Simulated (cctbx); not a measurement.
## Accept or mend?

Cell a = 4.2030 Å, b = 4.2030 Å, c = 14.4460 Å, α = 90.00°, β = 90.00°, γ = 90.00°; space group I4/mmm (no. 139).

Simulated single-crystal data (cctbx): Mo Kα, λ = 0.71073 Å, to d = 0.8 Å, 80 % of the full sphere, strongest reflection 20000 counts, noise from counting, a 1.5 % proportional error and a noise floor of 2 counts (s.d.); no absorption, and some extinction, which the refinements don't model.

An anisotropic refinement with weights 1/σ² prints:

```text
Rint 0.019, 106 unique reflections to 0.80 A
cycle     R1     wR2    GooF  max shift (A)
   1  0.3882  0.6875  56.593   0.02610
   4  0.1996  0.4326  35.609   0.00009
final R1 0.1996 wR2 0.4326 GooF 35.609  parameters 11  data/parameter 9.6
atom        x        y        z      Ueq    occ   su(xyz)  su(Uiso or U11)
Zn1    0.00000  0.00000  0.35288  -0.0051  1.000  0.00074  0.0034  NPD
S1     0.00000  0.00000  0.00000  -0.0295  1.000  0.00000  0.0040  NPD
S2     0.50000  0.00000  0.00000  -0.0063  1.000  0.00000  0.0082  NPD
Ni1    0.00000  0.00000  0.15801   0.0267  1.000  0.00156  0.0062
difference map: max 35.75 min -11.61 rms 2.36
Q1    0.0000  0.0000  0.0000    2   35.75  0.00 A from S1
Q2    0.0000  0.0000  0.3560    4   16.34  0.05 A from Zn1
Q3    0.0000  0.5000  0.0000    4    4.34  0.00 A from S2
Q4    0.0000  0.0000  0.5000    2    2.32  2.10 A from S2
Q5    0.1241  0.1241  0.0915   16    1.73  1.21 A from Ni1
Q6    0.0000  0.0000  0.4230    4    1.57  1.01 A from Zn1
```

**Question.** Can this result stand? If not, what is the likely fault?

Mend it. The fault: elements exchanged: Ni1 is S and S1 is Ni. Against the right model at the same level, R1 goes from 0.0064 to 0.1996 and GooF from 1.12 to 35.61, U of Zn1 shrinks from 0.0058 to -0.0051 Å², U of S1 shrinks from 0.0056 to -0.0295 Å², U of Ni1 swells from 0.0065 to 0.0267 Å², the top difference peak, 35.8 e/Å³, lies on S1 and Zn1, S1 and S2 go non-positive-definite. Ni1 has 12 electrons too many and its U swells to shed them, as expected; S1 has 12 electrons too few and its U shrinks to make up, as expected.

The compound is Zn2NiS4. The right model at the same level gives:

```text
Rint 0.019, 106 unique reflections to 0.80 A
cycle     R1     wR2    GooF  max shift (A)
   1  0.0140  0.0322   2.651   0.00024
   2  0.0064  0.0136   1.117   0.00000
final R1 0.0064 wR2 0.0136 GooF 1.117  parameters 11  data/parameter 9.6
atom        x        y        z      Ueq    occ   su(xyz)  su(Uiso or U11)
Zn1    0.00000  0.00000  0.35339   0.0058  1.000  0.00002  0.0001
Ni1    0.00000  0.00000  0.00000   0.0056  1.000  0.00000  0.0001
S1     0.50000  0.00000  0.00000   0.0076  1.000  0.00000  0.0003
S2     0.00000  0.00000  0.15594   0.0065  1.000  0.00004  0.0002
difference map: max 0.15 min -0.44 rms 0.05
Q1    0.0000  0.2336  0.2380   16    0.15  1.54 A from S2
Q2    0.0000  0.1860  0.1023   16    0.14  1.10 A from S2
Q3    0.0000  0.0000  0.4271    4    0.13  1.07 A from Zn1
Q4    0.0000  0.3092  0.3997   16    0.13  1.46 A from Zn1
Q5    0.0000  0.3020  0.1474   16    0.12  1.28 A from S2
Q6    0.0000  0.2662  0.3146   16    0.12  1.25 A from Zn1
```

The model was made for the exercise: a known structure type with other elements put in, its volume estimated, not relaxed; displacement parameters are assumed.

Run times and hardware (cctbx, Zn2NiS4), all on 1 thread of Arm Neoverse V2, shared host:

| run | wall time |
| --- | --- |
| refinement | 0.29 s |
| refinement (altered settings) | 0.4 s |

[Middle refinement cycles are left out of these outputs.]

[Logs are printed without paths, hosts, clocks, repeated set-up lines and the standing remarks that a program may print on its own settings, such as how far it seeks lower states.]
